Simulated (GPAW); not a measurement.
# Polarising 1T-SiTe2 monolayer with a field along the normal

The dipole of the cell at several fields, atoms fixed. What does the strongest field give, and what length does the slope stand for?

How it was computed: GPAW 26.7.0, plane waves (400 eV), PAW setups, PBE, 9×9 mesh, a dipole layer in the vacuum; geometry relaxed without an applied field with GPAW. The cell's area is 12.46 Å², and e/ε0 = 180.95 V Å.

The runs, one held back:

```tsv
field (V/Å)	dipole (e Å)
−0.2	−0.0819
−0.1	−0.0409
−0.05	−0.0205
0.05	0.0205
0.1	0.0409
0.2	0.0819
0.3	?
```

**Question.** What is the dipole at 0.3 V/Å?

**Working.** A line through the 6 points has the slope α = 0.409 e Å per V/Å and the intercept p₀ = 0.0000 e Å (r.m.s. residual 3.1e−05). At 0.3 V/Å it gives p = 0.0000 + 0.409 × 0.3 = 0.1228 e Å; the run gives 0.1228 e Å, so the response stays linear to 0.0 % of the induced part. Dividing by ε0 and the area: α/(ε0 A) = 0.409 × 180.95 / 12.46 = 5.95 Å, against 3.25 Å between the outer nuclei.

**Limits.** This is the electronic response alone; ions that move would add to it in polar layers. No run was spin-polarised, so magnetic states weren't tested. Spin-orbit coupling is left out, which matters for the heavier atoms here.

Measured cost of this study's runs, whether or not they are used above (GPAW, PBE, SiTe2, 3 atoms, k-mesh 9×9), all on 1 thread of Intel Xeon Platinum 8488C (Sapphire Rapids), shared host:

| run | cutoff | runs | wall time |
| --- | --- | --- | --- |
| relaxation | 600 eV | 1 | 3.1 min |
| whole script | 400 eV | 8 | 11 to 41 s each |

[Logs are printed without paths, hosts, clocks, repeated set-up lines and the standing remarks that a program may print on its own settings, such as how far it seeks lower states.]
